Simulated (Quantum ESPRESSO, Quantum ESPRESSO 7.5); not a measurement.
**BN(110), H on both faces, stepped through the number of layers**

Wanted: a table for BN(110), H on both faces against the number of layers, and what can be fitted to it.

Program: Quantum ESPRESSO 7.5. Level of theory: plane-wave DFT, PBE, GBRV ultrasoft pseudopotentials. Results are calculated unless marked as measured.

### 1. Set-up

It takes space group F-43m (No. 216, cubic). The conventional cell has a = 3.630 Å, b = 3.630 Å, c = 3.630 Å, α = 90.00°, β = 90.00°, γ = 90.00°. B has 4 N at 1.57 Å nearest. N has 4 B at 1.57 Å nearest. Farther neighbours and most contacts between anions are not listed.

Set-up: All atoms relax in a periodic cell with 16 Å of vacuum in the starting cell; runs with a sawtooth field of 0 and 0.1 V/Å and a dipole correction follow on the relaxed atoms, and bands along a path. Fermi-Dirac smearing of 0.002 Ry. The slabs take the lattice constants of the bulk relaxed by the same program.

Members 5, 6, 7 and 8 took the same steps and show in the table alone.

### 2. Relaxing cell and ions of the reference

The bulk crystal is relaxed in cell and atoms; the members are built on its lattice constants.

The input, ref.vc.in:

```
&control
  prefix = 'ref.vc'
  outdir = './out'
  pseudo_dir = './pseudo'
  nstep = 40
  forc_conv_thr = 0.0003
  calculation = 'vc-relax'
/
&system
  ibrav = 0
  nat = 4
  ntyp = 2
  ecutwfc = 50
  ecutrho = 250
  occupations = 'smearing'
  smearing = 'fd'
  degauss = 0.002
/
&electrons
  conv_thr = 1e-09
  mixing_beta = 0.4
  electron_maxstep = 120
/
&ions
/
&cell
  press_conv_thr = 0.3
/
ATOMIC_SPECIES
  B   10.8100  b_pbe_v1.4.uspp.F.UPF
  N   14.0070  n_pbe_v1.2.uspp.F.UPF
CELL_PARAMETERS angstrom
  3.63000000000000 0.00000000000000 0.00000000000000
  0.00000000000000 2.56679761570717 0.00000000000000
  0.00000000000000 0.00000000000000 2.56679761570717
ATOMIC_POSITIONS crystal
  B   0.000000000000 0.000000000000 0.000000000000
  N   0.250000000000 0.500000000000 0.000000000000
  B   0.500000000000 0.500000000000 0.500000000000
  N   0.750000000000 0.000000000000 0.500000000000
K_POINTS automatic
  6 9 9 0 0 0
```

Launch:

```console
> OMP_NUM_THREADS=1 mpirun -n 4 pw.x -nk 4 -in ref.vc.in > ref.vc.out
```

Log:

```text
Program PWSCF v.7.5 starts
[citation notice left out]

     Parallel version (MPI & OpenMP), running on       4 processor cores
     Number of MPI processes:                 4
     Threads/MPI process:                     1

     MPI processes distributed on     1 nodes
[...]
Current dimensions of program PWSCF are:
     Max number of different atomic species (ntypx) = 10
     Max number of k-points (npk) =  40000
     Max angular momentum in pseudopotentials (lmaxx) =  4
     Found identity + ( -0.5000 -0.5000 -0.5000) symmetry
     This is a supercell, fractional translations are disabled
     Message from routine setup:
     using ibrav=0 with symmetry is DISCOURAGED, use correct ibrav instead

     K-points division:     npool     =       4
     Subspace diagonalization in iterative solution of the eigenvalue problem:
     a serial algorithm will be used

     G-vector sticks info
     --------------------
     sticks:   dense  smooth     PW     G-vecs:    dense   smooth      PW
     Sum         671     523    173                10739     7731    1417

     Using Slab Decomposition

     bravais-lattice index     =            0
     lattice parameter (alat)  =       6.8597  a.u.
     unit-cell volume          =     161.3937 (a.u.)^3
     number of atoms/cell      =            4
     number of atomic types    =            2
     number of electrons       =        16.00
     number of Kohn-Sham states=           12
     kinetic-energy cutoff     =      50.0000  Ry
     charge density cutoff     =     250.0000  Ry
     scf convergence threshold =      1.0E-09
     mixing beta               =       0.4000
     number of iterations used =            8  plain     mixing
     energy convergence thresh.=      1.0E-04
     force convergence thresh. =      3.0E-04
     press convergence thresh. =      3.0E-01
     Exchange-correlation= SLA  PW   PBE  PBE
                           (   1   4   3   4   0   0   0)
     nstep                     =           40

     celldm(1)=   6.859706  celldm(2)=   0.000000  celldm(3)=   0.000000
     celldm(4)=   0.000000  celldm(5)=   0.000000  celldm(6)=   0.000000

     crystal axes: (cart. coord. in units of alat)
               a(1) = (   1.000000   0.000000   0.000000 )
               a(2) = (   0.000000   0.707107   0.000000 )
               a(3) = (   0.000000   0.000000   0.707107 )

     reciprocal axes: (cart. coord. in units 2 pi/alat)
               b(1) = (  1.000000  0.000000  0.000000 )
               b(2) = (  0.000000  1.414214  0.000000 )
               b(3) = (  0.000000  0.000000  1.414214 )

     PseudoPot. # 1 for B  read from file:
     ./pseudo/b_pbe_v1.4.uspp.F.UPF
     Pseudo is Ultrasoft + core correction, Zval =  3.0
     Generated by new atomic code, or converted to UPF format
     Using radial grid of  781 points,  4 beta functions with:
                l(1) =   0
                l(2) =   0
                l(3) =   1
                l(4) =   1
     Q(r) pseudized with  8 coefficients,  rinner =    1.100   1.100   1.100

     PseudoPot. # 2 for N  read from file:
     ./pseudo/n_pbe_v1.2.uspp.F.UPF
     Pseudo is Ultrasoft + core correction, Zval =  5.0
     Generated by new atomic code, or converted to UPF format
     Using radial grid of  729 points,  4 beta functions with:
                l(1) =   0
                l(2) =   0
                l(3) =   1
                l(4) =   1
     Q(r) pseudized with  8 coefficients,  rinner =    0.900   0.900   0.900

     atomic species   valence    mass     pseudopotential
     B                 3.00    10.81000     B ( 1.00)
     N                 5.00    14.00700     N ( 1.00)

      8 Sym. Ops. (no inversion) found

   Cartesian axes

     site n.     atom                  positions (alat units)
         1        B      tau(   1) = (   0.0000000   0.0000000   0.0000000  )
         2        N      tau(   2) = (   0.2500000   0.3535534   0.0000000  )
         3        B      tau(   3) = (   0.5000000   0.3535534   0.3535534  )
         4        N      tau(   4) = (   0.7500000   0.0000000   0.3535534  )

     number of k points=    60  Fermi-Dirac smearing, width (Ry)=  0.0020
                       cart. coord. in units 2pi/alat
        k(    1) = (   0.0000000   0.0000000   0.0000000), wk =   0.0041152
        k(    2) = (   0.0000000   0.0000000   0.1571348), wk =   0.0164609
        k(    3) = (   0.0000000   0.0000000   0.3142697), wk =   0.0164609
        k(    4) = (   0.0000000   0.0000000   0.4714045), wk =   0.0164609
        k(    5) = (   0.0000000   0.0000000   0.6285394), wk =   0.0164609
        k(    6) = (   0.0000000   0.1571348   0.1571348), wk =   0.0164609
        k(    7) = (   0.0000000   0.1571348   0.3142697), wk =   0.0329218
        k(    8) = (   0.0000000   0.1571348   0.4714045), wk =   0.0329218
        k(    9) = (   0.0000000   0.1571348   0.6285394), wk =   0.0329218
        k(   10) = (   0.0000000   0.3142697   0.3142697), wk =   0.0164609
[...]
k(   60) = (  -0.5000000   0.6285394   0.6285394), wk =   0.0164609

     Dense  grid:    10739 G-vectors     FFT dimensions: (  36,  25,  25)

     Smooth grid:     7731 G-vectors     FFT dimensions: (  32,  24,  24)

     Estimated max dynamical RAM per process >      13.17 MB

     Estimated total dynamical RAM >      44.82 MB

     Initial potential from superposition of free atoms

     starting charge      15.9994, renormalised to      16.0000
     Starting wfcs are   16 randomized atomic wfcs

     total cpu time spent up to now is        0.4 secs

     per-process dynamical memory:    14.5 Mb

     Self-consistent Calculation

     iteration #  1     ecut=    50.00 Ry     beta= 0.40
     Davidson diagonalization with overlap
     ethr =  1.00E-02,  avg # of iterations =  2.6

     total cpu time spent up to now is        0.6 secs

     total energy              =     -53.36469513 Ry
     estimated scf accuracy    <       0.43414036 Ry

     iteration #  2     ecut=    50.00 Ry     beta= 0.40
[...]
total energy              =     -53.42055241 Ry
     estimated scf accuracy    <       0.03893884 Ry

     iteration #  3     ecut=    50.00 Ry     beta= 0.40
[...]
total energy              =     -53.42017779 Ry
     estimated scf accuracy    <       0.01056911 Ry

     iteration #  4     ecut=    50.00 Ry     beta= 0.40
[...]
total energy              =     -53.42082005 Ry
[...]
Using Slab Decomposition

     bravais-lattice index     =            0
     lattice parameter (alat)  =       6.8597  a.u.
     unit-cell volume          =     160.5495 (a.u.)^3
     number of atoms/cell      =            4
     number of atomic types    =            2
     number of electrons       =        16.00
     number of Kohn-Sham states=           12
     kinetic-energy cutoff     =      50.0000  Ry
     charge density cutoff     =     250.0000  Ry
     scf convergence threshold =      1.0E-11
     mixing beta               =       0.4000
     number of iterations used =            8  plain     mixing
     press convergence thresh. =      3.0E-01
     Exchange-correlation= SLA  PW   PBE  PBE
                           (   1   4   3   4   0   0   0)

     celldm(1)=   6.859706  celldm(2)=   0.000000  celldm(3)=   0.000000
     celldm(4)=   0.000000  celldm(5)=   0.000000  celldm(6)=   0.000000

     crystal axes: (cart. coord. in units of alat)
               a(1) = (   0.998244   0.000000   0.000000 )
               a(2) = (   0.000000   0.705875   0.000000 )
               a(3) = (   0.000000   0.000000   0.705875 )

     reciprocal axes: (cart. coord. in units 2 pi/alat)
               b(1) = (  1.001759  0.000000  0.000000 )
               b(2) = (  0.000000  1.416681 -0.000000 )
               b(3) = (  0.000000 -0.000000  1.416681 )

     PseudoPot. # 1 for B  read from file:
     ./pseudo/b_pbe_v1.4.uspp.F.UPF
     Pseudo is Ultrasoft + core correction, Zval =  3.0
     Generated by new atomic code, or converted to UPF format
     Using radial grid of  781 points,  4 beta functions with:
                l(1) =   0
                l(2) =   0
                l(3) =   1
                l(4) =   1
     Q(r) pseudized with  8 coefficients,  rinner =    1.100   1.100   1.100

     PseudoPot. # 2 for N  read from file:
     ./pseudo/n_pbe_v1.2.uspp.F.UPF
     Pseudo is Ultrasoft + core correction, Zval =  5.0
     Generated by new atomic code, or converted to UPF format
     Using radial grid of  729 points,  4 beta functions with:
                l(1) =   0
                l(2) =   0
                l(3) =   1
                l(4) =   1
     Q(r) pseudized with  8 coefficients,  rinner =    0.900   0.900   0.900

     atomic species   valence    mass     pseudopotential
     B                 3.00    10.81000     B ( 1.00)
     N                 5.00    14.00700     N ( 1.00)

      8 Sym. Ops. (no inversion) found

   Cartesian axes

     site n.     atom                  positions (alat units)
         1        B      tau(   1) = (   0.0000000   0.0000000   0.0000000  )
         2        N      tau(   2) = (   0.2495602   0.3529376   0.0000000  )
         3        B      tau(   3) = (   0.4991221   0.3529376   0.3529376  )
         4        N      tau(   4) = (   0.7486839   0.0000000   0.3529376  )

     number of k points=    60  Fermi-Dirac smearing, width (Ry)=  0.0020
                       cart. coord. in units 2pi/alat
        k(    1) = (   0.0000000   0.0000000   0.0000000), wk =   0.0041152
        k(    2) = (   0.0000000  -0.0000000   0.1574090), wk =   0.0164609
        k(    3) = (   0.0000000  -0.0000000   0.3148180), wk =   0.0164609
        k(    4) = (   0.0000000  -0.0000000   0.4722270), wk =   0.0164609
        k(    5) = (   0.0000000  -0.0000000   0.6296360), wk =   0.0164609
        k(    6) = (   0.0000000   0.1574090   0.1574090), wk =   0.0164609
        k(    7) = (   0.0000000   0.1574090   0.3148180), wk =   0.0329218
        k(    8) = (   0.0000000   0.1574090   0.4722270), wk =   0.0329218
        k(    9) = (   0.0000000   0.1574090   0.6296360), wk =   0.0329218
        k(   10) = (   0.0000000   0.3148180   0.3148180), wk =   0.0164609
[...]
k(   60) = (  -0.5008795   0.6296360   0.6296360), wk =   0.0164609

     Dense  grid:    10675 G-vectors     FFT dimensions: (  36,  25,  25)

     Smooth grid:     7699 G-vectors     FFT dimensions: (  32,  24,  24)

     Estimated max dynamical RAM per process >      13.28 MB

     Estimated total dynamical RAM >      45.29 MB

     Initial potential from superposition of free atoms

     starting charge      15.9994, renormalised to      16.0000
     Starting wfcs are   16 randomized atomic wfcs

     total cpu time spent up to now is        4.8 secs

     per-process dynamical memory:    14.6 Mb

     Self-consistent Calculation

     iteration #  1     ecut=    50.00 Ry     beta= 0.40
     Davidson diagonalization with overlap
     c_bands:  1 eigenvalues not converged
     c_bands:  1 eigenvalues not converged
     c_bands:  1 eigenvalues not converged
     ethr =  1.00E-06,  avg # of iterations = 15.2

     total cpu time spent up to now is        5.3 secs

     total energy              =     -53.36910585 Ry
     estimated scf accuracy    <       0.43170013 Ry

[...]
iteration # 13     ecut=    50.00 Ry     beta= 0.40
[...]
End of self-consistent calculation

          k = 0.0000 0.0000 0.0000 (   999 PWs)   bands (ev):

    -9.0877  -3.5467   2.1813   6.1754   6.1754  11.0468  11.0468  11.0469
    15.5143  19.8350  19.8352  19.8352

          k = 0.0000-0.0000 0.1574 (   967 PWs)   bands (ev):

    -8.8887  -3.4874   2.3483   5.3126   6.3437  10.1368  10.5429  10.9725
    16.2961  20.0006  20.0029  20.4041

          k = 0.0000-0.0000 0.3148 (   963 PWs)   bands (ev):

    -8.3005  -3.4344   2.8282   3.7401   6.8309   8.1790   9.2935  10.7117
    17.6323  20.4946  20.5842  21.3269

          k = 0.0000-0.0000 0.4722 (   953 PWs)   bands (ev):

    -7.3537  -3.7828   2.6970   3.7206   6.0709   7.5818   7.7459  10.1963
    18.8786  21.3182  21.5268  21.8946

          k = 0.0000-0.0000 0.6296 (   961 PWs)   bands (ev):

    -6.1244  -4.7997   2.9785   4.2367   4.8297   6.2033   8.4948   9.4216
    20.1334  21.2687  22.4724  23.0674

          k = 0.0000 0.1574 0.1574 (   975 PWs)   bands (ev):

    -8.6909  -3.4265   2.5109   5.4549   5.5256  10.0373  10.1426  10.1427
    17.1780  19.2836  21.0710  21.0713

[...]
the Fermi energy is    11.9417 ev

!    total energy              =     -53.42096194 Ry
     estimated scf accuracy    <          4.0E-12 Ry
     smearing contrib. (-TS)   =      -0.00000000 Ry
     internal energy E=F+TS    =     -53.42096194 Ry

     The total energy is F=E-TS. E is the sum of the following terms:
     one-electron contribution =       8.97686668 Ry
     hartree contribution      =       7.24369525 Ry
     xc contribution           =     -17.08585899 Ry
     ewald contribution        =     -52.55566488 Ry

     convergence has been achieved in  13 iterations

     Forces acting on atoms (cartesian axes, Ry/au):

     atom    1 type  1   force =     0.00000000    0.00000000    0.00000000
     atom    2 type  2   force =     0.00000008    0.00000000    0.00000000
     atom    3 type  1   force =     0.00000000    0.00000000    0.00000000
     atom    4 type  2   force =    -0.00000008    0.00000000    0.00000000

     Total force =     0.000000     Total SCF correction =     0.000000
     SCF correction compared to forces is large: reduce conv_thr to get better values

     Computing stress (Cartesian axis) and pressure

          total   stress  (Ry/bohr**3)                   (kbar)     P=       -0.06
  -0.00000042   0.00000000   0.00000000           -0.06        0.00        0.00
   0.00000000  -0.00000042   0.00000000            0.00       -0.06        0.00
   0.00000000   0.00000000  -0.00000042            0.00        0.00       -0.06

[...]
=------------------------------------------------------------------------------=
   JOB DONE.
=------------------------------------------------------------------------------=
```

The job ended after 8 s (4 MPI ranks of Arm Neoverse V2, shared host; peak memory 0.2 GiB; 31 s of CPU time).

The steps of the relaxation:

| step | energy less that of the first step (eV) | largest force (eV/Å) | volume (Å³) |
| --- | --- | --- | --- |
| 1 | 0.0000 | 0.0002 | 23.92 |
| 2 | -0.0002 | 0.0000 | 23.68 |
| 3 | -0.0008 | 0.0000 | 23.79 |
| 4 | -0.0005 | 0.0000 | 23.79 |

| conventional cell, symmetrised | before | after | change |
| --- | --- | --- | --- |
| a (Å) | 3.630 | 3.624 | -0.2 % |
| b (Å) | 3.630 | 3.624 | -0.2 % |
| c (Å) | 3.630 | 3.624 | -0.2 % |
| volume (Å³/atom) | 5.98 | 5.95 | -0.5 % |

Final coordinates:

```cif
data_structure
_symmetry_space_group_name_H-M 'P 1'
_symmetry_Int_Tables_number 1
_cell_length_a 3.6236
_cell_length_b 2.5623
_cell_length_c 2.5623
_cell_angle_alpha 90.000
_cell_angle_beta 90.000
_cell_angle_gamma 90.000
_cell_volume 23.79
loop_
_atom_site_label
_atom_site_type_symbol
_atom_site_fract_x
_atom_site_fract_y
_atom_site_fract_z
_atom_site_occupancy
B1 B 0.00000 0.00000 0.00000 1
N2 N 0.25000 0.50000 0.00000 1
B3 B 0.50000 0.50000 0.50000 1
N4 N 0.75000 0.00000 0.50000 1
```

 The last row is no step: it is a fresh SCF in the final cell with a new plane-wave basis, +0 meV from the row before.

Read from the output:

| Item | Value |
| --- | --- |
| free energy | -726.8292 eV |
| Fermi energy | 11.94 eV |

(Continued in part 2 of 10.)

[Logs are printed without paths, hosts, clocks, repeated set-up lines and the standing remarks that a program may print on its own settings, such as how far it seeks lower states.]

[Hosts, paths, dates, database ids (printed as entryN), source tags and the programs' standing remarks are cut or masked in the printed files.]

[Maps of the electrostatic potential energy from the unnamed code leave out the sawtooth potential of an applied field or a dipole correction, so their vacuum need not be flat; planar profiles and work functions include it.]
